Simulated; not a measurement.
**W2C monolayer: modes against uniaxial strain along the armchair direction, normal to a, with the width clamped**

Aim: how do the optical modes of W2C monolayer shift and split under this strain?

Calculated with an electronic-structure code; DFT PBE, scalar-relativistic, plane waves, PAW; PAW set soft_1.

## Step 1: The structure

The cell holds 3 atoms: 1 C and 2 W. Its edges and angles: a = 2.900 Å, b = 2.900 Å, c = 28.600 Å, α = 90.0°, β = 90.0°, γ = 120.0°. Vacuum lies along c. The height across the vacuum is the one that the program set for its solve, not the one typed.

Structure file:

```cif
data_structure
_symmetry_space_group_name_H-M 'P 1'
_symmetry_Int_Tables_number 1
_cell_length_a 2.9000
_cell_length_b 2.9000
_cell_length_c 28.6000
_cell_angle_alpha 90.000
_cell_angle_beta 90.000
_cell_angle_gamma 120.000
_cell_volume 208.30
loop_
_atom_site_label
_atom_site_type_symbol
_atom_site_fract_x
_atom_site_fract_y
_atom_site_fract_z
_atom_site_occupancy
C1 C 0.00000 0.00000 0.34965 1
W2 W 0.33333 0.66667 0.39161 1
W3 W 0.66667 0.33333 0.30769 1
```

## Step 2: A rough relaxation first

The start is far from rest, so a relaxation with loose tolerances brings it close first. The program lengthens the typed cell of 20.0 Å along the normal to 28.6 Å, as its cut-off of the electrostatics needs, and moves no atom.

Contents of input.yaml:

```yaml
crystal:
  lattice:
    - [2.9, 0.0, 0.0]
    - [-1.45, 2.51147, 0.0]
    - [0.0, 0.0, 20.0]
  atoms:
    - { symbol: C, position: [0.0, 0.0, 0.5] }
    - { symbol: W, position: [0.333333, 0.666667, 0.56] }
    - { symbol: W, position: [0.666667, 0.333333, 0.44] }
  periodic: [true, true, false]
kpoints:
  mp_grid: { grid: [9, 9, 1] }
hamiltonian:
  xc: pbe
  pseudopotentials: { kind: paw, paw: { folder: soft_1 } }
scf:
  occupations: { method: gaussian, width: 0.1 }
output:
  forces: true
  stress: true
  eigenvalues: true
relax:
  adjacent_minimum: "off"
  f_tol: 0.05
  max_steps: 80
  cell: { stress_2d_tol: 0.02 }
```

Launch:

```console
$ dft run input.yaml --threads 4 --pin off --max-ram 16384MiB --backend cpu --events-out ev --progress --plain --runs-dir out
```

Numbers of over 12 decimals in the logs are rounded to 6 here.

Log:

```text
[...]
F+E_penalty+E_count = -21019.73371604 eV   max|allowed force component| = 1.295e-3 eV/Å   (the final SCF, on the basis selected at the relaxed cell)
  cell:  # Å, volume = 203.6850 Å³
    - [2.867683, 0, 0]
    - [-1.433842, 2.483487, 0]
    - [0, 0, 28.6]
  atoms:
    - { symbol: C, position: [0, 0, 0.349650] }
    - { symbol: W, position: [0.333333, 0.666667, 0.396291] }
    - { symbol: W, position: [0.666667, 0.333333, 0.303010] }
[key lines of the parts left out:]
SCF converged after 7 iterations
Free energy (F): -21019.733716 eV
Fermi energy:    -5.190260 eV
P = ½ c Tr σ = -0.0046 N/m
```

The job ended after 13 s (4 threads of Arm Neoverse V2, shared host; peak memory 0.47 GiB).

Step by step:

```tsv
step	energy less that of the first step (eV)	largest force component (eV/Å)	volume (Å³)
1	0.0000	1.4053	208.30
2	-0.0969	0.2490	218.72
3	-0.1108	0.2106	215.36
4	-0.1339	0.8797	202.83
5	-0.1566	0.4684	206.48
6	-0.1765	0.3425	204.56
7	0.3718	2.0833	188.32
8	-0.1836	0.0756	203.70
9	-0.1839	0.0026	203.56
10	-0.1839	0.0009	203.73
11	-0.1839	0.0014	203.69
12*	-0.1831	0.0013	203.69
```

Relaxation steps marked * repeat the geometry before them on a plane-wave basis chosen anew for their cell, so energy and pressure can jump there. Relaxation step 7 was tried and not accepted.

The run keeps the 12 symmetry operations that it works with, so distortions that break them were not tested.

```tsv
cell as run	before	after	change
a (Å)	2.900	2.868	-1.1 %
b (Å)	2.900	2.868	-1.1 %
```

The atoms that moved most (Å, along periodic axes as changes of fractional coordinates times the final cell, across vacuum about the mean position):

```tsv
atom	dx	dy	dz	length
W3	0.000	0.000	-0.134	0.134
W2	0.000	0.000	0.134	0.134
```

The relaxed structure:

```cif
data_structure
_symmetry_space_group_name_H-M 'P 1'
_symmetry_Int_Tables_number 1
_cell_length_a 2.8677
_cell_length_b 2.8677
_cell_length_c 28.6000
_cell_angle_alpha 90.000
_cell_angle_beta 90.000
_cell_angle_gamma 120.000
_cell_volume 203.69
loop_
_atom_site_label
_atom_site_type_symbol
_atom_site_fract_x
_atom_site_fract_y
_atom_site_fract_z
_atom_site_occupancy
C1 C 0.00000 0.00000 0.34965 1
W2 W 0.33333 0.66667 0.39629 1
W3 W 0.66667 0.33333 0.30301 1
```

This step gave:

- gap on the k-mesh: 0 eV
- area per atom: 2.374 Å²

The relaxation ends with a largest force component of 0.0013 eV/Å.

## Step 3: Bringing the structure to rest

Harmonic phonons are second derivatives at a point where the forces vanish, and they are wanted at zero stress, so atoms and cell are relaxed first.

Contents of input.yaml:

```yaml
crystal:
  lattice:
    - [2.8676834885, 0.0, 0.0]
    - [-1.4338417442, 2.483486751, 0.0]
    - [0.0, 0.0, 28.6]
  atoms:
    - { symbol: C, position: [0.0, 0.0, 0.3496503497] }
    - { symbol: W, position: [0.3333333333, 0.6666666667, 0.3962911893] }
    - { symbol: W, position: [0.6666666667, 0.3333333333, 0.30300951] }
  periodic: [true, true, false]
kpoints:
  mp_grid: { grid: [18, 18, 1] }
hamiltonian:
  xc: pbe
  pseudopotentials: { kind: paw, paw: { folder: soft_1 } }
scf:
  occupations: { method: gaussian, width: 0.1 }
output:
  forces: true
  stress: true
  eigenvalues: true
  write_density: true
  write_potential: true
  elf: true
  volumetric_format: npy
relax:
  adjacent_minimum: "off"
  f_tol: 0.005
  max_steps: 80
  cell: { stress_2d_tol: 0.02 }
```

Log:

```text
[...]
Crystal: 3 atoms, lattice volume = 203.685 Å³
Basis set: ecut = 420 eV, 3983 PW (Γ), exchange–correlation on 40×40×384 points (8 copies of the dense FFT grid, shifted against one another)
Bands: 20, of which v1, the nominal top of the filled ones, is band 16 counted from 1 (15 counted from 0)
Symmetry: 12 space group operations
[...]
k-points: 37 of 324
[...]
SCF iter   1: F=—  HF=-21022.477126 eV  |F-HF|=—  |Δ(HF+E_count)|=         —  Δρ=5.42e-2  dr2=1.35e1  ethr=3.10e-3  ⟨swp⟩=11.6  Hψ=6109  notcnv=0
[...]
SCF iter   9: F=-21019.724581 eV  HF=-21019.724581 eV  |F-HF|=2.72e-8  |Δ(HF+E_count)|=   1.33e-8  Δρ=2.67e-6  dr2=1.06e-8  ethr=3.13e-10  ⟨swp⟩=23.4  Hψ=10114  notcnv=0
SCF 1 converged in 9 iterations: F = -21019.724581 eV  dr2 = 1.06e-8
[...]
relax step   1: F+E_penalty+E_count = -21019.72458130 eV  Δ(F+E_penalty+E_count) = +0.000e0 eV  max|allowed force component| = 9.976e-2 eV/Å  Δτ_max = 0.0000 Å  P = +0.279 N/m  Ω = 203.685 Å³  fix = [c, alpha, beta]  reactions: c +0.000 N/m  (9 SCF iters, dr2 threshold 1.00e-7 eV, accepted)
Crystal: 3 atoms, lattice volume = 205.053 Å³
Basis set: ecut = 420 eV, 3995 PW (Γ), exchange–correlation on 40×40×384 points (8 copies of the dense FFT grid, shifted against one another)
[...]
SCF iter   5: F=-21019.725786 eV  HF=-21019.725786 eV  |F-HF|=1.73e-7  |Δ(HF+E_count)|=   5.68e-7  Δρ=6.25e-6  dr2=1.12e-7  ethr=9.37e-10  ⟨swp⟩=21.2  Hψ=10042  notcnv=0
SCF 2 converged in 5 iterations: F = -21019.725786 eV  dr2 = 1.12e-7
relax step   2: F+E_penalty+E_count = -21019.72578578 eV  Δ(F+E_penalty+E_count) = -1.204e-3 eV  max|allowed force component| = 4.403e-2 eV/Å  Δτ_max = 0.0108 Å  P = -0.337 N/m  Ω = 205.053 Å³  energy of the carried Pulay correction = -2.510e-4 eV  fix = [c, alpha, beta]  reactions: c -0.000 N/m  (5 SCF iters, dr2 threshold 3.00e-7 eV, accepted)
Crystal: 3 atoms, lattice volume = 204.610 Å³
[...]
SCF iter   5: F=-21019.725609 eV  HF=-21019.725609 eV  |F-HF|=1.54e-8  |Δ(HF+E_count)|=   1.57e-7  Δρ=5.73e-6  dr2=7.63e-8  ethr=5.54e-10  ⟨swp⟩=23.1  Hψ=9408  notcnv=0
SCF 3 converged in 5 iterations: F = -21019.725609 eV  dr2 = 7.63e-8
relax step   3: F+E_penalty+E_count = -21019.72560883 eV  Δ(F+E_penalty+E_count) = +1.769e-4 eV  max|allowed force component| = 7.888e-2 eV/Å  Δτ_max = 0.0048 Å  P = +0.537 N/m  Ω = 204.610 Å³  energy of the carried Pulay correction = -1.698e-4 eV  fix = [c, alpha, beta]  (5 SCF iters, dr2 threshold 1.77e-7 eV, rejected (line search))
[...]
relax step   4: F+E_penalty+E_count = -21019.72596330 eV  Δ(F+E_penalty+E_count) = -1.775e-4 eV  max|allowed force component| = 6.332e-4 eV/Å  Δτ_max = 0.0015 Å  P = -0.001 N/m  Ω = 204.856 Å³  energy of the carried Pulay correction = -2.149e-4 eV  fix = [c, alpha, beta]  reactions: c -0.000 N/m  (9 SCF iters, accepted)
[...]
SCF iter   6: F=-21019.726173 eV  HF=-21019.726173 eV  |F-HF|=0.00e0  |Δ(HF+E_count)|=   1.74e-9  Δρ=1.11e-8  dr2=1.74e-13  ethr=1.00e-12  ⟨swp⟩=14.2  Hψ=5637  notcnv=0
SCF 5 converged in 6 iterations: F = -21019.726173 eV  dr2 = 1.74e-13
relax step   5: F+E_penalty+E_count = -21019.72617260 eV  Δ(F+E_penalty+E_count) = -2.093e-4 eV  max|allowed force component| = 6.602e-4 eV/Å  Δτ_max = 0.0000 Å  P = +0.002 N/m  Ω = 204.856 Å³  fix = [c, alpha, beta]  reactions: c +0.000 N/m  stress off target by 2.27e-3 N/m on what of the cell is left free  SCF on the basis re-selected at this cell (its energy is not comparable with the rows above)  (6 SCF iters)
basis re-selected at this cell: Δ(F+E_penalty+E_count) = -2.093e-4 eV, ΔP = +0.004 N/m vs the last step (what re-selecting the basis moved, of the pressure what is left beyond the Pulay correction that the steps carried, after the strain that the cell walked since its last selection, with what the two solves' SCF thresholds leave and, on support functions, any second-order correction that the steps lacked; it is no m [...]
SCF converged after 6 iterations
Free energy (F): -21019.726173 eV
[...]
Internal energy: -21019.719601 eV  (E = F + TS)
E sigma→0 (E₀):  -21019.722887 eV
Entropy (-TS):   -0.006572 eV (-2.191 meV/atom)
Fermi energy:    -5.195853 eV
[...]
--- Forces (eV/Å), atoms counted from 1 ---
  atom   1  C      0.00000000     0.00000000     0.00000000
  atom   2  W      0.00000000     0.00000000    -0.00066017
  atom   3  W      0.00000000    -0.00000000     0.00066017
  max |Σ_I F_I| component: 1.08e-19 eV/Å
--- 2D stress c σ (N/m, compression-positive) ---
        0.002272      -0.000000      -0.000000
       -0.000000       0.002272      -0.000000
       -0.000000      -0.000000       0.000000
  P = ½ c Tr σ = 0.0023 N/m
--- Band table (eV; the first three rows and the last of 37) ---
  k-point 0: bands = [... 12 lower, -8.9202, -6.2010, -6.1390, -5.9977, -5.9977, -3.9454, -3.9454, -3.5807]
  k-point 1: bands = [... 12 lower, -8.8373, -6.3049, -6.1632, -6.0588, -5.8935, -4.2779, -4.1204, -3.5259]
  k-point 2: bands = [... 12 lower, -8.6539, -6.6438, -6.5185, -5.9016, -5.5863, -4.5188, -4.3056, -3.5053]
  k-point 36: bands = [... 12 lower, -6.7130, -6.6241, -6.6241, -5.9627, -3.4762, -3.4762, -2.2677, -2.2677]
--- Relaxed structure (4 steps of the walk, 3 accepted, 1 SCFs on fresh bases) ---
[...]
cell:  # Å, volume = 204.8560 Å³
    - [2.875915, -2.895051341474056e-11, 0]
    - [-1.437957, 2.490615, 0]
    - [0, 0, 28.6]
  atoms:
    - { symbol: C, position: [0, 0, 0.349650] }
    - { symbol: W, position: [0.333333, 0.666667, 0.395861] }
    - { symbol: W, position: [0.666667, 0.333333, 0.303440] }
```

It took 14 s on 4 threads; peak memory 0.55 GiB.

Step by step:

```tsv
step	energy less that of the first step (eV)	largest force component (eV/Å)	volume (Å³)
1	0.0000	0.0998	203.69
2	-0.0012	0.0440	205.05
3	-0.0010	0.0789	204.61
4	-0.0014	0.0006	204.86
5*	-0.0016	0.0007	204.86
```

Relaxation steps marked * repeat the geometry before them on a plane-wave basis chosen anew for their cell, so energy and pressure can jump there. Relaxation step 3 was tried and not accepted.

The run keeps the 12 symmetry operations that it works with, so distortions that break them were not tested.

```tsv
cell as run	before	after	change
a (Å)	2.868	2.876	+0.3 %
b (Å)	2.868	2.876	+0.3 %
```

The atoms that moved most (Å, along periodic axes as changes of fractional coordinates times the final cell, across vacuum about the mean position):

```tsv
atom	dx	dy	dz	length
W3	0.000	0.000	0.012	0.012
W2	0.000	0.000	-0.012	0.012
```

Final coordinates:

```xyz
3
Lattice="2.8759 0.0000 0.0000 -1.4380 2.4906 0.0000 0.0000 0.0000 28.6000" Properties=species:S:1:pos:R:3
C     0.0000    0.0000   10.0000
W     0.0000    1.6604   11.3216
W     1.4380    0.8302    8.6784
```

Numbers from this step:

* area per atom: 2.388 Å²

Electrostatic potential energy in the ac plane at fractional y = 0.000, with atoms of C within 0.2 Å of it. With pseudopotentials it is smooth inside the atoms' cores, unlike the true potential.

Ten even steps from '0' (-26 eV) to '9' (0 eV), each cell a mean:
```
999999999999999
999999999999999
999999999999999
999999999999999
999999999999999
999999999999999
999999999999999
999999999999999
999999999999999
999999999999999
999999999999999
999999999999999
999999999999999
999887766778899
776642100124667
000156666665100
666642100124666
999887666678899
999999999999999
999999999999999
999999999999999
999999999999999
999999999999999
999999999999999
```
Columns run along a (2.9 Å; values clipped at the 3rd and 97th percentile), rows up along c (28.6 Å). Atoms in or near the plane, at fractional coordinates: C at (0.00, 0.35).

Valence density in the ac plane at fractional y = 0.000, with atoms of C within 0.2 Å of it. It is the smooth field of the valence electrons, not physical close to the nuclei.

Ten steps, logarithmic in the rise over the least value, from '_' (0.0 e/Å³) to '@' (1.6 e/Å³), each cell a mean:
```
______________________________
______________________________
______________________________
______________________________
______________________________
______________________________
______________________________
______________________________
______________________________
______________________________
______________________________
______________________________
..............................
==++++++++++++++++++++++++++++
##########%%%%@@@@%%%%########
@@@@@@@@%%####****####%%@@@@@@
##########%%%%@@@@%%%%########
++++++++++++********++++++++++
..............................
______________________________
______________________________
______________________________
______________________________
______________________________
```
Columns run along a (2.9 Å), rows up along c (28.6 Å). Atoms in or near the plane, at fractional coordinates: C at (0.00, 0.35).

ELF in the ac plane at fractional y = 0.000, with atoms of C within 0.2 Å of it. It is the smooth field of the valence electrons, not physical close to the nuclei.

Ten even steps from '0' (0.00) to '9' (0.73), each cell a mean:
```
000000000000000
000000000000000
000000000000000
000000000000000
000000000000000
000000000000000
000000000000000
000000000000000
000000000000000
000000000000000
000000000000000
000000000000000
443321111112334
998653322335689
765433444433456
458996422469985
776433444433467
998653322335689
444322111122344
000000000000000
000000000000000
000000000000000
000000000000000
000000000000000
```
Columns run along a (2.9 Å), rows up along c (28.6 Å). Atoms in or near the plane, at fractional coordinates: C at (0.00, 0.35).

## Step 4: Tight relaxation

Phonons need small forces and stress, so the relaxation is finished with tight tolerances on 18×18×1 k points.

input.yaml, the sections that differ from step 3:

```yaml
crystal:
  lattice:
    - [2.8759148735, 0.0, 0.0]
    - [-1.4379574367, 2.4906153396, 0.0]
    - [0.0, 0.0, 28.6]
  atoms:
    - { symbol: C, position: [0.0, 0.0, 0.3496503497] }
    - { symbol: W, position: [0.3333333333, 0.6666666667, 0.3958610349] }
    - { symbol: W, position: [0.6666666667, 0.3333333333, 0.3034396644] }
  periodic: [true, true, false]
scf:
  occupations: { method: methfessel_paxton, width: 0.2 }
relax:
  adjacent_minimum: "off"
  f_tol: 0.001
  max_steps: 60
  cell: { stress_2d_tol: 0.002 }
# kpoints, hamiltonian, output: as in step 3
```

Log:

```text
[...]
Crystal: 3 atoms, lattice volume = 204.856 Å³
Basis set: ecut = 420 eV, 3995 PW (Γ), exchange–correlation on 40×40×384 points (8 copies of the dense FFT grid, shifted against one another)
Bands: 20, of which v1, the nominal top of the filled ones, is band 16 counted from 1 (15 counted from 0)
Symmetry: 12 space group operations
[...]
k-points: 37 of 324
[...]
--- Relaxed structure (4 steps of the walk, 3 accepted, 1 SCFs on fresh bases) ---
[...]
cell:  # Å, volume = 204.5731 Å³
    - [2.873928, -2.884764195148108e-11, 0]
    - [-1.436964, 2.488895, 0]
    - [0, 0, 28.6]
  atoms:
    - { symbol: C, position: [0, 0, 0.349650] }
    - { symbol: W, position: [0.333333, 0.666667, 0.395966] }
    - { symbol: W, position: [0.666667, 0.333333, 0.303335] }
[key lines of the parts left out:]
SCF converged after 6 iterations
Free energy (F): -21019.722798 eV
Fermi energy:    -5.200163 eV
P = ½ c Tr σ = -0.0009 N/m
```

The job ended after 14 s (4 threads; peak memory 0.55 GiB; 52 s of CPU time).

Little changed from the start: no atom moved by 0.005 Å and no cell edge by 0.1 %.

Numbers from this step:

```yaml
area_per_atom: 2.384 Å²
```

Electrostatic potential energy in the ac plane at fractional y = 0.000, with atoms of C within 0.2 Å of it. With pseudopotentials it is smooth inside the atoms' cores, unlike the true potential.

Ten even steps from '_' (-26 eV) to '@' (0 eV), each cell a mean:
```
@@@@@@@@@@@@@@@@@@@@@@@@@@@@@@
@@@@@@@@@@@@@@@@@@@@@@@@@@@@@@
@@@@@@@@@@@@@@@@@@@@@@@@@@@@@@
@@@@@@@@@@@@@@@@@@@@@@@@@@@@@@
@@@@@@@@@@@@@@@@@@@@@@@@@@@@@@
@@@@@@@@@@@@@@@@@@@@@@@@@@@@@@
@@@@@@@@@@@@@@@@@@@@@@@@@@@@@@
@@@@@@@@@@@@@@@@@@@@@@@@@@@@@@
@@@@@@@@@@@@@@@@@@@@@@@@@@@@@@
@@@@@@@@@@@@@@@@@@@@@@@@@@@@@@
@@@@@@@@@@@@@@@@@@@@@@@@@@@@@@
@@@@@@@@@@@@@@@@@@@@@@@@@@@@@@
@@@@@@@@@@@@@@@@@@@@@@@@@@@@@@
@@@@@@%%%%####****####%%%%@@@@
####****==::..____..::==****##
______..++************++..____
********==::..____..::==******
@@@@@@%%%%##********##%%%%@@@@
@@@@@@@@@@@@@@@@@@@@@@@@@@@@@@
@@@@@@@@@@@@@@@@@@@@@@@@@@@@@@
@@@@@@@@@@@@@@@@@@@@@@@@@@@@@@
@@@@@@@@@@@@@@@@@@@@@@@@@@@@@@
@@@@@@@@@@@@@@@@@@@@@@@@@@@@@@
@@@@@@@@@@@@@@@@@@@@@@@@@@@@@@
```
Columns run along a (2.9 Å; values clipped at the 3rd and 97th percentile), rows up along c (28.6 Å). Atoms in or near the plane, at fractional coordinates: C at (0.00, 0.35).

Valence density in the ac plane at fractional y = 0.000, with atoms of C within 0.2 Å of it. It is the smooth field of the valence electrons, not physical close to the nuclei.

Ten steps, logarithmic in the rise over the least value, from '0' (0.0 e/Å³) to '9' (1.6 e/Å³), each cell a mean:
```
000000000000000
000000000000000
000000000000000
000000000000000
000000000000000
000000000000000
000000000000000
000000000000000
000000000000000
000000000000000
000000000000000
000000000000000
111111111111111
555555555555555
777778899887777
999987766778999
777778899887777
555555666655555
111111111111111
000000000000000
000000000000000
000000000000000
000000000000000
000000000000000
```
Columns run along a (2.9 Å), rows up along c (28.6 Å). Atoms in or near the plane, at fractional coordinates: C at (0.00, 0.35).

ELF in the ac plane at fractional y = 0.000, with atoms of C within 0.2 Å of it. It is the smooth field of the valence electrons, not physical close to the nuclei.

Ten even steps from '_' (0.00) to '@' (0.73), each cell a mean:
```
______________________________
______________________________
______________________________
______________________________
______________________________
______________________________
______________________________
______________________________
______________________________
______________________________
______________________________
______________________________
====----::............::----==
@@@@%%**++----::::----++**%%@@
##**++==----========----==++**
==++%%@@@@**==::::==**@@@@%%++
####**==----========----==**##
@@@@%%**++----::::----++**%%@@
======--::::........::::--====
______________________________
______________________________
______________________________
______________________________
______________________________
```
Columns run along a (2.9 Å), rows up along c (28.6 Å). Atoms in or near the plane, at fractional coordinates: C at (0.00, 0.35).

The largest force component left is 0.010 meV/Å, within the tolerances set.

[end of part 1 of 2]

[Logs are printed without paths, hosts, clocks, repeated set-up lines and the standing remarks that a program may print on its own settings, such as how far it seeks lower states.]

[Hosts, paths, dates, database ids (printed as entryN), source tags and the programs' standing remarks are cut or masked in the printed files.]
